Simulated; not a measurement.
# One crystal, many levels of theory: WSi2N4/WSi2N4 (MoSi2N4 type bilayer)

Aim: the gap of WSi2N4/WSi2N4 (MoSi2N4 type bilayer) at several levels of theory on one structure, with the time that each takes.

Method: density functionals, hybrids and G0W0, plane waves, PAW.

**1. The starting structure**

The cell holds 14 atoms: 2 W, 8 N and 4 Si. Its edges and angles: a = 2.883 Å, b = 2.883 Å, c = 56.900 Å, α = 90.0°, β = 90.0°, γ = 120.0°. It derives from N4Si2W1. Regions: layer 1 (WSi2N4), 7 atoms (1 W, 4 N and 2 Si); layer 2 (WSi2N4), 7 atoms (1 W, 4 N and 2 Si). Vacuum lies along c.

Structure file:

```xyz
14
Lattice="2.8826 0.0000 0.0000 -1.4413 2.4964 0.0000 0.0000 0.0000 56.9000" Properties=species:S:1:pos:R:3
W     0.0000    0.0000   23.5179
N     0.0000    1.6643   24.7595
N     0.0000    1.6643   22.2751
Si    0.0000    1.6643   26.4929
Si    0.0000    1.6643   20.5401
N     1.4413    0.8321   26.9967
N     1.4413    0.8321   20.0321
W     1.4413    0.8321   33.3821
N     0.0000    1.6643   34.6249
N     0.0000    1.6643   32.1405
Si    0.0000    1.6643   36.3599
Si    0.0000    1.6643   30.4071
N     0.0000    0.0000   36.8679
N     0.0000    0.0000   29.9033
```

The structure was relaxed with PBEsol-D3(BJ). At the settings of the band run the largest force is still 0.09 eV/Å. The runs that relaxed it are not among those shown. Spin-orbit coupling is left out unless a step names it. The Coulomb interaction is cut off across the vacuum.

**2. PBEsol on the 9×9×1 mesh**

The cheap functional maps the bands first; the places of the edges decide which points the dearer methods must see.

This step: DFT, PBEsol, plane waves, PAW; PAW set soft_1.

The input, input.yaml:

```yaml
crystal:
  lattice:
    - [2.8825925047, 0.0, 0.0]
    - [-1.4412962523, 2.4963983378, 0.0]
    - [0.0, 0.0, 56.9]
  atoms:
    - { symbol: W, position: [0.0, 0.0, 0.4133203399] }
    - { symbol: "N", position: [0.3333333333, 0.6666666667, 0.4351404233] }
    - { symbol: "N", position: [0.3333333333, 0.6666666667, 0.3914787522] }
    - { symbol: Si, position: [0.3333333333, 0.6666666667, 0.4656037339] }
    - { symbol: Si, position: [0.3333333333, 0.6666666667, 0.3609861213] }
    - { symbol: "N", position: [0.6666666667, 0.3333333333, 0.4744589381] }
    - { symbol: "N", position: [0.6666666667, 0.3333333333, 0.352058323] }
    - { symbol: W, position: [0.6666666667, 0.3333333333, 0.5866796601] }
    - { symbol: "N", position: [0.3333333333, 0.6666666667, 0.6085212478] }
    - { symbol: "N", position: [0.3333333333, 0.6666666667, 0.5648595767] }
    - { symbol: Si, position: [0.3333333333, 0.6666666667, 0.6390138787] }
    - { symbol: Si, position: [0.3333333333, 0.6666666667, 0.5343962661] }
    - { symbol: "N", position: [0.0, 0.0, 0.647941677] }
    - { symbol: "N", position: [0.0, 0.0, 0.5255410619] }
  periodic: [true, true, false]
kpoints:
  mp_grid: { grid: [9, 9, 1] }
  band_path:
    path:
      - [0, 0, 0]
      - [0.5, 0, 0]
      - [0.3333333333333, 0.3333333333333, 0]
      - [0, 0, 0]
    npoints: 10
hamiltonian:
  xc: pbesol
  pseudopotentials: { kind: paw, paw: { folder: soft_1 }, xc_functional: pbe }
scf:
  occupations: { method: fermi_dirac, width: 0.02 }
  n_extra_bands: 8
output:
  eigenvalues: true
  forces: true
  stress: true
  write_density: true
  write_potential: true
  elf: true
  volumetric_format: npy
```

Launch:

```bash
$ dft run input.yaml --threads 3 --pin off --max-ram 92160MiB --backend cuda --events-out ev --progress --plain --runs-dir out --devices 1 --max-vram 13GiB
```

Numbers of over 12 decimals in the logs are rounded to 6 here.

Log:

```text
scf.n_extra_bands = 8 over 42 filled bands (N_el = 84.0): the run solves 50 bands
GPUs: using 1 of 1 available (devices: 1).
Engine: dft, x86_64-unknown-linux-gnu
Pseudopotentials: kind: paw
Pseudopotential: W, paw, valence charge 14, recommended cutoff 420 eV (normal), soft_1/W.paw
Pseudopotential: N, paw, valence charge 5, recommended cutoff 420 eV (normal), soft_1/N.paw
Pseudopotential: Si, paw, valence charge 4, recommended cutoff 420 eV (normal), soft_1/Si.paw
Functional definition: PBEsol
  exchange = pbesol_x
  correlation = pbesol_c
device memory: the entry about to start is reckoned to put 5.8 GiB on a device that reports 42.9 GiB free (of which the cap on the GPU budget leaves the run 13.0 GiB)
GPU FFT provider: cuFFT
GPU libraries: cuBLAS 13.8.2, cuFFT 12.4.0, cuSOLVER 12.3.4
Crystal: 14 atoms, lattice volume = 409.458 Å³
Basis set: ecut = 420 eV, 7991 PW (Γ), exchange–correlation on 40×40×768 points (8 copies of the dense FFT grid, shifted against one another)
Bands: 50, of which v1, the nominal top of the filled ones, is band 42 counted from 1 (41 counted from 0)
Symmetry: 12 space group operations
Space group: P-3m1 (ITA 164), of the structure as read, at distance tolerance 7.4e-5 Å
k-points: 12 of 81
Non-local potential: W, projectors of the file, l = 0: 3, l = 1: 2, l = 2: 2, l = 3: 1
Non-local potential: N, projectors of the file, l = 0: 2, l = 1: 2, l = 2: 1
Non-local potential: Si, projectors of the file, l = 0: 2, l = 1: 2, l = 2: 1
PAW form: soft (Blöchl's): semilocal exchange-correlation on the pseudo side does not see the compensation charge
PAW frozen core: W, regenerated for the run's functional, and the local potential with it (the file was generated under x = pbe(κ = 0.804, μ = 0.219515), c = pbe(β = 0.066725))
PAW frozen core: N, regenerated for the run's functional, and the local potential with it (the file was generated under x = pbe(κ = 0.804, μ = 0.219515), c = pbe(β = 0.066725))
PAW frozen core: Si, regenerated for the run's functional, and the local potential with it (the file was generated under x = pbe(κ = 0.804, μ = 0.219515), c = pbe(β = 0.066725))
PAW one-centre angular grid: W, 590 points (default); XC on 64 Gauss nodes
PAW one-centre angular grid: N, 110 points (default); XC on 64 Gauss nodes
PAW one-centre angular grid: Si, 110 points (default); XC on 64 Gauss nodes
Initial density: superposition of atomic densities (neutral atoms: chi_scale 0, normalization atom)
Initial wavefunctions: pseudopotential atomic-orbital guess
GPU buffer pool allocated for 153600 grid points (all kernels)
GPU transforms: local potential and band sums: pruned to the plane-wave sphere, on 20×20×384
Functional: x = pbesol(κ = 0.804, μ = 0.123457), c = pbesol(β = 0.046)
SCF iter   1: F=—  HF=-26058.045072 eV  |F-HF|=—  |Δ(HF+E_count)|=         —  Δρ=1.03e-1  dr2=4.73e1  ethr=3.10e-3  ⟨swp⟩=14.8  Hψ=4880  notcnv=0
preconditioner: auto → Resta (q_TF=auto, 2.095 Å⁻¹)  ε∞=2.4  [insulator: Δε(μ)=2.377 eV  Ē_g=12.983 eV  σ=0.020 eV  W_gap=1.00  n_scr=36 (ndim 8)  ℏωp=15.1 eV  f_vac=0.641  D(μ)=0.00/eV (n_scr^D=0)  ε∞_Penn≈2.4  vacuum switching on, ρ_ref=1.2e-2 e/Å³]
SCF iter   2: F=—  HF=-26045.501481 eV  |F-HF|=—  |Δ(HF+E_count)|=    1.25e1  Δρ=4.14e-2  dr2=7.25e0  ethr=3.10e-3  ⟨swp⟩=6.0  Hψ=2299  notcnv=0  defer=30
SCF iter   3: F=—  HF=-26044.280142 eV  |F-HF|=—  |Δ(HF+E_count)|=    1.22e0  Δρ=1.80e-2  dr2=9.00e-1  ethr=3.10e-3  ⟨swp⟩=4.8  Hψ=1513  notcnv=0  defer=30
SCF iter   4: F=—  HF=-26044.127581 eV  |F-HF|=—  |Δ(HF+E_count)|=   1.53e-1  Δρ=7.26e-3  dr2=1.47e-1  ethr=1.07e-3  ⟨swp⟩=3.6  Hψ=1179  notcnv=0  defer=30
SCF iter   5: F=—  HF=-26044.110404 eV  |F-HF|=—  |Δ(HF+E_count)|=   1.72e-2  Δρ=1.12e-3  dr2=1.01e-2  ethr=1.75e-4  ⟨swp⟩=4.2  Hψ=1448  notcnv=0  defer=30
SCF iter   6: F=—  HF=-26044.109998 eV  |F-HF|=—  |Δ(HF+E_count)|=   4.06e-4  Δρ=5.01e-4  dr2=1.49e-3  ethr=1.20e-5  ⟨swp⟩=5.2  Hψ=1500  notcnv=0  defer=30
SCF iter   7: F=—  HF=-26044.110319 eV  |F-HF|=—  |Δ(HF+E_count)|=   3.21e-4  Δρ=3.24e-4  dr2=1.61e-3  ethr=1.78e-6  ⟨swp⟩=4.0  Hψ=1495  notcnv=0  defer=30
SCF iter   8: F=—  HF=-26044.110242 eV  |F-HF|=—  |Δ(HF+E_count)|=   7.70e-5  Δρ=1.07e-4  dr2=9.30e-5  ethr=1.78e-6  ⟨swp⟩=2.8  Hψ=852  notcnv=0  defer=30
SCF iter   9: F=—  HF=-26044.110515 eV  |F-HF|=—  |Δ(HF+E_count)|=   2.73e-4  Δρ=4.52e-5  dr2=1.74e-5  ethr=1.11e-7  ⟨swp⟩=3.3  Hψ=1372  notcnv=0  defer=30
SCF iter  10: F=—  HF=-26044.110514 eV  |F-HF|=—  |Δ(HF+E_count)|=   1.58e-6  Δρ=1.18e-5  dr2=1.08e-6  ethr=2.07e-8  ⟨swp⟩=3.6  Hψ=1294  notcnv=0  defer=30
SCF iter  11: F=—  HF=-26044.110514 eV  |F-HF|=—  |Δ(HF+E_count)|=   1.46e-7  Δρ=4.97e-6  dr2=1.17e-7  ethr=1.29e-9  ⟨swp⟩=3.5  Hψ=1423  notcnv=0  defer=30
SCF iter  12: F=-26044.110514 eV  HF=-26044.110514 eV  |F-HF|=6.98e-10  |Δ(HF+E_count)|=   2.27e-8  Δρ=1.45e-6  dr2=8.43e-9  ethr=1.19e-10  ⟨swp⟩=35.1  Hψ=8679  notcnv=0
SCF 1 converged in 12 iterations: F = -26044.110514 eV  dr2 = 8.43e-9
[...]
device memory: the entry about to start is reckoned to put 4.1 GiB on a device that reports 43.9 GiB free (of which the cap on the GPU budget leaves the run 13.0 GiB)
NSCF: frozen V_eff on 31 k-points
WARN: The output density's exchange-correlation potential varies sharply where the density is thin. Do not read a vacuum level from v_tot or v_xc, or from such a field of the output density. On a cell that repeats whose density bears no net charge and no dipole along the vacuum's axis use v_es (v_loc + v_h of the components); under efield.dipole_correction with no amplitude use v_es + v_field, which holds any externa [...]
SCF converged after 12 iterations
Free energy (F): -26044.110514 eV
Harris-Foulkes:  -26044.110514 eV  (|F-HF|=6.98e-10)
Internal energy: -26044.110514 eV  (E = F + TS)
E sigma→0 (E₀):  -26044.110514 eV
Fermi energy:    -4.137130 eV
--- Per-component energies (eV) ---
  E_band       = -1730.933199
  E_kinetic    = 2076.886751
  E_local      = -711814.985556  (includes V_loc(G=0)·N_el)
  E_nonlocal   = 320.533390
  E_hartree    = 354727.436518
  E_xc         = -1237.822238
  E_vxc        = -1267.975605  (∫ρ·V_xc dr)
  E_paw        = -19881.962701  (= ΣΔE_a)
  E_vpaw       = -500.259446  (= ΣTr[D̂ρ^β])
  E_aug_tail   = 0.007183  (compensation charges beyond the density's cutoff)
  E_ewald      = 349765.001390
  E_core_change = 0.794749  (= ΣΔE_core)
  E_smearing   = -0.000000  (= −TS)
  E_closure    = -0.000000  (closes the sum)
  Σ components = -26044.110514   (vs F -26044.110514, Δ=0.00e0)
--- Forces (eV/Å), atoms counted from 1 ---
  atom   1  W     -0.00000000     0.00000000    -0.03249461
  atom   2  N      0.00000000    -0.00000000     0.00824105
  atom   3  N      0.00000000    -0.00000000    -0.02189990
  atom   4  Si     0.00000000    -0.00000000     0.00009042
  atom   5  Si     0.00000000    -0.00000000    -0.08654281
  atom   6  N      0.00000000     0.00000000     0.00445949
  atom   7  N     -0.00000000     0.00000000    -0.03773204
  atom   8  W      0.00000000    -0.00000000     0.03249461
  atom   9  N     -0.00000000     0.00000000     0.02189990
  atom  10  N     -0.00000000     0.00000000    -0.00824105
  atom  11  Si    -0.00000000     0.00000000     0.08654281
  atom  12  Si     0.00000000     0.00000000    -0.00009042
  atom  13  N      0.00000000    -0.00000000     0.03773204
  atom  14  N      0.00000000    -0.00000000    -0.00445949
  max |Σ_I F_I| component: 2.78e-17 eV/Å
--- 2D stress c σ (N/m, compression-positive) ---
        7.350151      -0.000000       0.000000
       -0.000000       7.350151       0.000000
        0.000000       0.000000       0.000000
  P = ½ c Tr σ = 7.3502 N/m
--- Band table (eV; the first three rows and the last of 12) ---
  k-point 0: bands = [... 38 lower, -8.0536, -7.5518, -5.2150, -5.1181, -2.2190, -2.2190, -2.2181, -2.2181, ... 4 higher]
  k-point 1: bands = [... 38 lower, -7.7860, -7.4905, -5.4900, -5.4519, -2.4551, -2.3645, -2.2160, -2.2150, ... 4 higher]
  k-point 2: bands = [... 38 lower, -7.9225, -7.5751, -6.3027, -6.2862, -2.2791, -2.2071, -2.1172, -2.1160, ... 4 higher]
  k-point 11: bands = [... 38 lower, -7.7708, -7.7708, -5.5304, -5.5304, -3.0887, -3.0887, -0.5249, -0.3327, ... 4 higher]
  ° read free of the cell's end (the report's vacuum.weakly_bound_levels)
```

Wall time 11 s (1 × NVIDIA H100 80GB HBM3 (shared by 6 runs) with 3 threads of AMD EPYC 7R13 (Zen 3), shared host); peak memory 1.1 GiB; 14 s of CPU time.

The column dr2 measures how far the density is from self-consistency, as an energy; F and HF (Harris–Foulkes) agree once it is small.

Numbers from this step:

| Property | Result |
| --- | --- |
| filled bands | 42 |
| gap | 1.876 eV |
| valence top at | Γ |
| conduction bottom at | M |
| least direct gap | 2.442 eV |
| cell height | 56.90 Å |
| thickness between outer atoms | 16.84 Å |
| ionisation potential (top face) | 5.118 eV |
| electron affinity (top face) | 3.242 eV |

The gap is indirect, with the least direct gap 0.57 eV higher.

**3. PBEsol+SOC on the 9×9×1 mesh**

Spin-orbit coupling can split or shift the edges; a non-collinear run measures by how much.

This step: DFT, PBEsol with spin-orbit coupling, plane waves, PAW; PAW set soft_1.

input.yaml: that of step 2 with these lines changed.

```diff
@@ -24,14 +24,13 @@
   band_path:
-    path:
-      - [0, 0, 0]
-      - [0.5, 0, 0]
-      - [0.3333333333333, 0.3333333333333, 0]
-      - [0, 0, 0]
-    npoints: 10
+    path: [[0.0, 0.0, 0.0], [0.5, 0.0, 0.0], [0.3333333333, 0.3333333333, 0.0]]
+    npoints: 1
 hamiltonian:
   xc: pbesol
-  pseudopotentials: { kind: paw, paw: { folder: soft_1 }, xc_functional: pbe }
+  pseudopotentials: { kind: paw_fr, paw: { folder: soft_1 }, xc_functional: pbe }
 scf:
-  occupations: { method: fermi_dirac, width: 0.02 }
-  n_extra_bands: 8
+  occupations: { method: fixed }
+  n_extra_bands: 16
+magnetization:
+  noncollinear: true
+  spin_orbit: true
 output:
@@ -40,5 +39 @@
   stress: true
-  write_density: true
-  write_potential: true
-  elf: true
-  volumetric_format: npy
```

Log:

```text
[...]
GPUs: using 1 of 1 available (devices: 1).
[...]
non-collinear run that drives no moment, with spin-orbit: no starting moment large enough to seed its density (crystal.atoms[].spin), no starting occupations that ask for one, no magnetisation constraint and no magnetic field, so the semilocal B_xc is pinned to zero
[...]
GPU FFT provider: cuFFT
GPU libraries: cuBLAS 13.8.2, cuFFT 12.4.0, cuSOLVER 12.3.4
Crystal: 14 atoms, lattice volume = 409.458 Å³
Basis set: ecut = 420 eV, 7991 PW (Γ), exchange–correlation on 40×40×768 points (8 copies of the dense FFT grid, shifted against one another)
Bands: 100, of which v1, the nominal top of the filled ones, is band 84 counted from 1 (83 counted from 0)
Symmetry: 12 space group operations + 12 with time reversal
[...]
k-points: 12 of 81
[...]
atom  12  Si    -0.00000000     0.00000000     0.00295230
  atom  13  N      0.00000000    -0.00000000     0.03826187
  atom  14  N     -0.00000000    -0.00000000    -0.00501833
  max |Σ_I F_I| component: 6.48e-17 eV/Å
--- 2D stress c σ (N/m, compression-positive) ---
        7.150138      -0.000000       0.000000
       -0.000000       7.150138       0.000000
        0.000000       0.000000       0.000000
  P = ½ c Tr σ = 7.1501 N/m
--- Band table (eV; the first three rows and the last of 12) ---
  k-point 0: bands = [... 80 lower, -5.2142, -5.2142, -5.1182, -5.1182, -2.4023, -2.4023, -2.4014, -2.4014, ... 12 higher]
  k-point 1: bands = [... 80 lower, -5.4863, -5.4863, -5.4484, -5.4484, -2.5451, -2.5451, -2.4796, -2.4796, ... 12 higher]
  k-point 2: bands = [... 80 lower, -6.2911, -6.2911, -6.2752, -6.2752, -2.3875, -2.3875, -2.3391, -2.3391, ... 12 higher]
  k-point 11: bands = [... 80 lower, -5.7225, -5.7225, -5.3245, -5.3245, -3.1024, -3.1024, -3.0945, -3.0945, ... 12 higher]
  ° read free of the cell's end (the report's vacuum.weakly_bound_levels)
[key lines of the parts left out:]
SCF converged after 12 iterations
Magnetization: |M| = 0.0000 μB,  M = (+0.0000, +0.0000, +0.0000) μB
Free energy (F): -26092.372580 eV
Fermi energy:    -5.118237 eV
```

The job ended after 12 s (1 × NVIDIA H100 80GB HBM3 (shared by 6 runs) with 3 threads; peak memory 1.1 GiB; 17 s of CPU time).

Numbers from this step:

| Quantity | Value |
| --- | --- |
| gap | 1.872 eV |
| valence top at | Γ |
| conduction bottom at | M |
| least direct gap | 2.222 eV |
| cell height | 56.90 Å |
| thickness between outer atoms | 16.84 Å |
| ionisation potential (top face) | 5.118 eV |
| electron affinity (top face) | 3.246 eV |

The gap is that of PBEsol.

[end of part 1 of 2]

[Paths, hosts, dates, memory and timing lines, banners, echoed tables and standing remarks are left out of the program output.]

[Logs are printed without paths, hosts, clocks, repeated set-up lines and the standing remarks that a program may print on its own settings, such as how far it seeks lower states.]

[Runs of the session that timed out or met a known fault of the program may be left out.]

[Cells called generated may have been cut or substituted from an entry of the Crystallography Open Database or the Materials Project.]

[Hosts, paths, dates, database ids (printed as entryN), source tags and the programs' standing remarks are cut or masked in the printed files.]
